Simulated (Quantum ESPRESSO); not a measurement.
# 2H-MoSSe, 1 layer, stepped through biaxial strain, part 6 of 7

What law, if any, do the results for 2H-MoSSe, 1 layer follow against biaxial strain?

Quantum ESPRESSO 7.5; plane-wave DFT, PBE, GBRV ultrasoft pseudopotentials.

So far. Step 6 (Bands along a path, -4 %): Along this path the valence top lies at K and the conduction bottom between K and Γ. Step 7 (Relaxing the ions, -3 %): The relaxation lowers the energy by 7 meV an atom.

## (9) Relaxation with pw.x, 3 %

m7.relax.in

```
&control
  prefix = 'm7.relax'
  outdir = './out'
  pseudo_dir = './pseudo'
  nstep = 40
  forc_conv_thr = 0.0003
  calculation = 'relax'
  tstress = .true.
/
&system
  ibrav = 0
  nat = 3
  ntyp = 3
  ecutwfc = 50
  ecutrho = 250
  occupations = 'smearing'
  smearing = 'fd'
  degauss = 0.002
/
&electrons
  conv_thr = 1e-09
  mixing_beta = 0.4
  electron_maxstep = 120
  mixing_mode = 'plain'
/
&ions
/
ATOMIC_SPECIES
  Se  78.9710  se_pbe_v1.uspp.F.UPF
  Mo  95.9500  mo_pbe_v1.uspp.F.UPF
  S   32.0600  s_pbe_v1.4.uspp.F.UPF
CELL_PARAMETERS angstrom
  3.34707138713000 0.00000000000000 0.00000000000000
  -1.67353569305000 2.89864884952000 0.00000000000000
  0.00000000000000 0.00000000000000 18.39307137800000
ATOMIC_POSITIONS crystal
  Se  0.333333333300 0.666666666700 0.412568617400
  Mo  0.000000000000 0.000000000000 0.505232674400
  S   0.333333333300 0.666666666700 0.588281965000
K_POINTS automatic
  12 12 1 0 0 0
```

Run with:

```
OMP_NUM_THREADS=1 mpirun -n 4 pw.x -nk 4 -in m7.relax.in > m7.relax.out
```

Log:

```text
[banner, memory and clock lines left out]
Program PWSCF v.7.5 starts
[...]
Message from routine setup:
[...]
number of electrons       =        26.00
     number of Kohn-Sham states=           17
     kinetic-energy cutoff     =      50.0000  Ry
     charge density cutoff     =     250.0000  Ry
[...]
number of k points=    19  Fermi-Dirac smearing, width (Ry)=  0.0020
[...]
Dense  grid:    80347 G-vectors     FFT dimensions: (  32,  32, 180)
[...]
negative rho (up, down):  2.359E-03 0.000E+00
     Starting wfcs are   21 randomized atomic wfcs
[...]
negative rho (up, down):  2.417E-03 0.000E+00
[...]
estimated scf accuracy    <       0.13134239 Ry
[...]
negative rho (up, down):  2.394E-03 0.000E+00
[...]
estimated scf accuracy    <       0.32062687 Ry
[...]
negative rho (up, down):  2.405E-03 0.000E+00
[...]
estimated scf accuracy    <       0.01513321 Ry
[...]
negative rho (up, down):  2.419E-03 0.000E+00
[...]
estimated scf accuracy    <       0.00847179 Ry
[...]
negative rho (up, down):  2.416E-03 0.000E+00
[...]
estimated scf accuracy    <       0.00073565 Ry
[...]
negative rho (up, down):  2.414E-03 0.000E+00
[...]
estimated scf accuracy    <       0.00004884 Ry
[...]
negative rho (up, down):  2.411E-03 0.000E+00
[...]
estimated scf accuracy    <       0.00000797 Ry
[...]
negative rho (up, down):  2.411E-03 0.000E+00
[...]
estimated scf accuracy    <       0.00000063 Ry
[...]
negative rho (up, down):  2.411E-03 0.000E+00
[...]
estimated scf accuracy    <       0.00000024 Ry
[...]
negative rho (up, down):  2.411E-03 0.000E+00
[...]
estimated scf accuracy    <          4.6E-09 Ry
[...]
negative rho (up, down):  2.411E-03 0.000E+00
[...]
estimated scf accuracy    <          1.6E-09 Ry
[...]
negative rho (up, down):  2.412E-03 0.000E+00
[...]
the Fermi energy is     0.1527 ev
!    total energy              =    -207.20573575 Ry
     estimated scf accuracy    <          1.1E-10 Ry
     smearing contrib. (-TS)   =      -0.00000000 Ry
     internal energy E=F+TS    =    -207.20573575 Ry
[...]
one-electron contribution =    -884.83495654 Ry
     hartree contribution      =     443.24981948 Ry
     xc contribution           =     -57.40117100 Ry
     ewald contribution        =     291.78057230 Ry
     convergence has been achieved in  12 iterations
     negative rho (up, down):  2.412E-03 0.000E+00
[...]
Total force =     0.028075     Total SCF correction =     0.000022
[...]
negative rho (up, down):  2.412E-03 0.000E+00
[...]
negative rho (up, down):  2.422E-03 0.000E+00
[...]
negative rho (up, down):  2.421E-03 0.000E+00
[...]
estimated scf accuracy    <       0.00003842 Ry
[...]
negative rho (up, down):  2.419E-03 0.000E+00
[...]
estimated scf accuracy    <       0.00008555 Ry
[...]
negative rho (up, down):  2.418E-03 0.000E+00
[...]
estimated scf accuracy    <       0.00000473 Ry
[...]
negative rho (up, down):  2.417E-03 0.000E+00
[...]
estimated scf accuracy    <       0.00000700 Ry
[...]
negative rho (up, down):  2.417E-03 0.000E+00
[...]
estimated scf accuracy    <       0.00000020 Ry
[...]
negative rho (up, down):  2.417E-03 0.000E+00
[...]
estimated scf accuracy    <       0.00000003 Ry
[...]
negative rho (up, down):  2.417E-03 0.000E+00
[...]
estimated scf accuracy    <          2.6E-09 Ry
[...]
negative rho (up, down):  2.417E-03 0.000E+00
[...]
the Fermi energy is     0.1398 ev
!    total energy              =    -207.20639785 Ry
     estimated scf accuracy    <          1.4E-10 Ry
     smearing contrib. (-TS)   =      -0.00000000 Ry
     internal energy E=F+TS    =    -207.20639785 Ry
[...]
one-electron contribution =    -887.27001239 Ry
     hartree contribution      =     444.46016096 Ry
     xc contribution           =     -57.41606596 Ry
     ewald contribution        =     293.01951954 Ry
     convergence has been achieved in   8 iterations
     negative rho (up, down):  2.417E-03 0.000E+00
[...]
Total force =     0.019048     Total SCF correction =     0.000038
[...]
negative rho (up, down):  2.417E-03 0.000E+00
[...]
negative rho (up, down):  2.429E-03 0.000E+00
[...]
negative rho (up, down):  2.427E-03 0.000E+00
[...]
estimated scf accuracy    <       0.00004538 Ry
[...]
negative rho (up, down):  2.425E-03 0.000E+00
[...]
estimated scf accuracy    <       0.00009790 Ry
[...]
negative rho (up, down):  2.423E-03 0.000E+00
[...]
estimated scf accuracy    <       0.00000526 Ry
[...]
negative rho (up, down):  2.422E-03 0.000E+00
[...]
estimated scf accuracy    <       0.00000803 Ry
[...]
negative rho (up, down):  2.422E-03 0.000E+00
[...]
estimated scf accuracy    <       0.00000026 Ry
[...]
negative rho (up, down):  2.422E-03 0.000E+00
[...]
estimated scf accuracy    <       0.00000005 Ry
[...]
negative rho (up, down):  2.422E-03 0.000E+00
[...]
estimated scf accuracy    <          2.3E-09 Ry
[...]
negative rho (up, down):  2.422E-03 0.000E+00
[...]
estimated scf accuracy    <          2.5E-10 Ry
[...]
negative rho (up, down):  2.422E-03 0.000E+00
[...]
estimated scf accuracy    <          8.7E-11 Ry
[...]
negative rho (up, down):  2.422E-03 0.000E+00
[...]
the Fermi energy is     0.1282 ev
!    total energy              =    -207.20682642 Ry
     estimated scf accuracy    <          3.8E-12 Ry
     smearing contrib. (-TS)   =      -0.00000000 Ry
     internal energy E=F+TS    =    -207.20682642 Ry
[...]
one-electron contribution =    -889.92190516 Ry
     hartree contribution      =     445.77787471 Ry
     xc contribution           =     -57.43247857 Ry
     ewald contribution        =     294.36968260 Ry
     convergence has been achieved in  10 iterations
     negative rho (up, down):  2.422E-03 0.000E+00
[...]
Total force =     0.008926     Total SCF correction =     0.000010
[...]
negative rho (up, down):  2.422E-03 0.000E+00
[...]
negative rho (up, down):  2.433E-03 0.000E+00
[...]
negative rho (up, down):  2.431E-03 0.000E+00
[...]
estimated scf accuracy    <       0.00003435 Ry
[...]
negative rho (up, down):  2.429E-03 0.000E+00
[...]
estimated scf accuracy    <       0.00006601 Ry
[...]
negative rho (up, down):  2.427E-03 0.000E+00
[...]
estimated scf accuracy    <       0.00000411 Ry
[...]
negative rho (up, down):  2.427E-03 0.000E+00
[...]
estimated scf accuracy    <       0.00000605 Ry
[...]
negative rho (up, down):  2.426E-03 0.000E+00
[...]
estimated scf accuracy    <       0.00000018 Ry
[...]
negative rho (up, down):  2.426E-03 0.000E+00
[...]
estimated scf accuracy    <       0.00000002 Ry
[...]
negative rho (up, down):  2.426E-03 0.000E+00
[...]
estimated scf accuracy    <          1.5E-09 Ry
[...]
negative rho (up, down):  2.426E-03 0.000E+00
[...]
estimated scf accuracy    <          8.5E-11 Ry
[...]
negative rho (up, down):  2.426E-03 0.000E+00
[...]
estimated scf accuracy    <          1.0E-10 Ry
[...]
negative rho (up, down):  2.426E-03 0.000E+00
[...]
the Fermi energy is     0.1219 ev
!    total energy              =    -207.20694386 Ry
     estimated scf accuracy    <          1.1E-12 Ry
     smearing contrib. (-TS)   =      -0.00000000 Ry
     internal energy E=F+TS    =    -207.20694386 Ry
[...]
one-electron contribution =    -892.26038931 Ry
     hartree contribution      =     446.93971497 Ry
     xc contribution           =     -57.44712869 Ry
     ewald contribution        =     295.56085916 Ry
     convergence has been achieved in  10 iterations
     negative rho (up, down):  2.426E-03 0.000E+00
[...]
Total force =     0.000260     Total SCF correction =     0.000004
[...]
negative rho (up, down):  2.426E-03 0.000E+00
[...]
negative rho (up, down):  2.426E-03 0.000E+00
[...]
negative rho (up, down):  2.426E-03 0.000E+00
[...]
estimated scf accuracy    <       0.00000003 Ry
[...]
negative rho (up, down):  2.426E-03 0.000E+00
[...]
estimated scf accuracy    <       0.00000006 Ry
[...]
negative rho (up, down):  2.426E-03 0.000E+00
[...]
estimated scf accuracy    <          3.2E-09 Ry
[...]
negative rho (up, down):  2.426E-03 0.000E+00
[...]
estimated scf accuracy    <          5.1E-09 Ry
[...]
negative rho (up, down):  2.426E-03 0.000E+00
[...]
estimated scf accuracy    <          1.5E-10 Ry
[...]
negative rho (up, down):  2.426E-03 0.000E+00
[...]
estimated scf accuracy    <          2.4E-11 Ry
[...]
negative rho (up, down):  2.426E-03 0.000E+00
[...]
the Fermi energy is     0.1214 ev
!    total energy              =    -207.20694396 Ry
     estimated scf accuracy    <          1.1E-12 Ry
     smearing contrib. (-TS)   =      -0.00000000 Ry
     internal energy E=F+TS    =    -207.20694396 Ry
[...]
one-electron contribution =    -892.19433622 Ry
     hartree contribution      =     446.90689909 Ry
     xc contribution           =     -57.44671253 Ry
     ewald contribution        =     295.52720570 Ry
     convergence has been achieved in   7 iterations
     negative rho (up, down):  2.426E-03 0.000E+00
[...]
Total force =     0.000005     Total SCF correction =     0.000003
[...]
negative rho (up, down):  2.426E-03 0.000E+00
[...]
```

Elapsed: 71 s, on 4 MPI ranks of Arm Neoverse V2, shared host; peak memory 0.63 GiB.

Relaxation path:

```csv
step,energy less that of the first step (eV),largest force (eV/Å)
1,0.0000,0.5122
2,-0.0090,0.3509
3,-0.0148,0.1654
4,-0.0164,0.0049
5,-0.0164,0.0001
```

The atoms that moved most (Å):

```csv
atom,dx,dy,dz,length
Se1,0.000,0.000,0.032,0.032
S3,0.000,0.000,-0.031,0.031
```

The relaxed structure:

```
CELL_PARAMETERS angstrom
3.34707 0.00000 0.00000
-1.67354 2.89865 0.00000
0.00000 0.00000 18.39307
ATOMIC_POSITIONS crystal
Se 0.33333 0.66667 0.41431
Mo 0.00000 0.00000 0.50519
S 0.33333 0.66667 0.58658
```

The relaxation lowers the energy by 5 meV an atom.

Read from the output:

* free energy: -2819.1941 eV
* Fermi energy: 0.1214 eV

## (10) Self-consistent run, 3 %

m7.scf.in

```
&control
  prefix = 'm7.scf'
  outdir = './out'
  pseudo_dir = './pseudo'
  calculation = 'scf'
  tprnfor = .true.
  tefield = .true.
  dipfield = .true.
/
&system
  ibrav = 0
  nat = 3
  ntyp = 3
  ecutwfc = 40
  ecutrho = 200
  occupations = 'smearing'
  smearing = 'fd'
  degauss = 0.002
  edir = 3
  emaxpos = 0.97
  eopreg = 0.04
  eamp = 0.0
  nbnd = 17
/
&electrons
  conv_thr = 1e-09
  mixing_beta = 0.4
  electron_maxstep = 120
  mixing_mode = 'plain'
/
ATOMIC_SPECIES
  Se  78.9710  se_pbe_v1.uspp.F.UPF
  Mo  95.9500  mo_pbe_v1.uspp.F.UPF
  S   32.0600  s_pbe_v1.4.uspp.F.UPF
CELL_PARAMETERS angstrom
  3.34707138713000 0.00000000000000 0.00000000000000
  -1.67353569305000 2.89864884952000 0.00000000000000
  0.00000000000000 0.00000000000000 18.39307137800000
ATOMIC_POSITIONS crystal
  Se  0.333333333300 0.666666666700 0.414314297600
  Mo  0.000000000000 0.000000000000 0.505193405500
  S   0.333333333300 0.666666666700 0.586575553700
K_POINTS automatic
  12 12 1 0 0 0
```

Run with:

```
OMP_NUM_THREADS=1 mpirun -n 4 pw.x -nk 4 -in m7.scf.in > m7.scf.out
```

Log:

```text
[banner, memory and clock lines left out]
Program PWSCF v.7.5 starts
[...]
number of electrons       =        26.00
     number of Kohn-Sham states=           17
     kinetic-energy cutoff     =      40.0000  Ry
     charge density cutoff     =     200.0000  Ry
[...]
number of k points=    74  Fermi-Dirac smearing, width (Ry)=  0.0020
[...]
Dense  grid:    57595 G-vectors     FFT dimensions: (  30,  30, 160)
[...]
negative rho (up, down):  2.547E-03 0.000E+00
[...]
Starting wfcs are   21 randomized atomic wfcs
[...]
negative rho (up, down):  2.614E-03 0.000E+00
[...]
estimated scf accuracy    <       0.13909878 Ry
[...]
negative rho (up, down):  2.603E-03 0.000E+00
[...]
estimated scf accuracy    <       0.55983920 Ry
[...]
negative rho (up, down):  2.606E-03 0.000E+00
[...]
estimated scf accuracy    <       0.03133821 Ry
[...]
negative rho (up, down):  2.624E-03 0.000E+00
[...]
estimated scf accuracy    <       0.01512712 Ry
[...]
negative rho (up, down):  2.630E-03 0.000E+00
[...]
estimated scf accuracy    <       0.00065728 Ry
[...]
negative rho (up, down):  2.624E-03 0.000E+00
[...]
estimated scf accuracy    <       0.00007951 Ry
[...]
negative rho (up, down):  2.622E-03 0.000E+00
[...]
estimated scf accuracy    <       0.00001688 Ry
[...]
negative rho (up, down):  2.621E-03 0.000E+00
[...]
estimated scf accuracy    <       0.00000028 Ry
[...]
negative rho (up, down):  2.621E-03 0.000E+00
[...]
estimated scf accuracy    <       0.00000007 Ry
[...]
negative rho (up, down):  2.621E-03 0.000E+00
[...]
Total length         33.3676 bohr
[...]
estimated scf accuracy    <          5.4E-09 Ry
[...]
negative rho (up, down):  2.622E-03 0.000E+00
[...]
Computed dipole along edir(3) :
        Dipole               -0.0740 Ry au,         -0.1880 Debye
        Dipole field         -0.0008 Ry au,
        Potential amp.        0.0515 Ry
        Total length         33.3676 bohr
[...]
the Fermi energy is     0.1261 ev
!    total energy              =    -207.20587223 Ry
     estimated scf accuracy    <          6.0E-10 Ry
     smearing contrib. (-TS)   =      -0.00000000 Ry
     internal energy E=F+TS    =    -207.20587223 Ry
[...]
one-electron contribution =    -892.18414458 Ry
     hartree contribution      =     446.89804622 Ry
     xc contribution           =     -57.44703662 Ry
     ewald contribution        =     295.52720563 Ry
     electric field correction =       0.00005712 Ry
     convergence has been achieved in  11 iterations
     negative rho (up, down):  2.622E-03 0.000E+00
[...]
Total force =     0.000240     Total SCF correction =     0.000097
[...]
```

The job ended after 28 s (4 MPI ranks; peak memory 0.47 GiB).

Numbers from this step:

```
free energy                          : -2819.1795 eV
Fermi energy                         : 0.1261 eV
dipole along the normal              : -0.03914 e·Å
valence top, on the run's zero       : -0.3446 eV
conduction bottom, on the run's zero : 0.6083 eV
gap by band count                    : 0.9530 eV
```

(Continued in part 7 of 7.)

[Logs are printed without paths, hosts, clocks, repeated set-up lines and the standing remarks that a program may print on its own settings, such as how far it seeks lower states.]

[Hosts, paths, dates, database ids (printed as entryN), source tags and the programs' standing remarks are cut or masked in the printed files.]

[Maps of the electrostatic potential energy from the unnamed code leave out the sawtooth potential of an applied field or a dipole correction, so their vacuum need not be flat; planar profiles and work functions include it.]
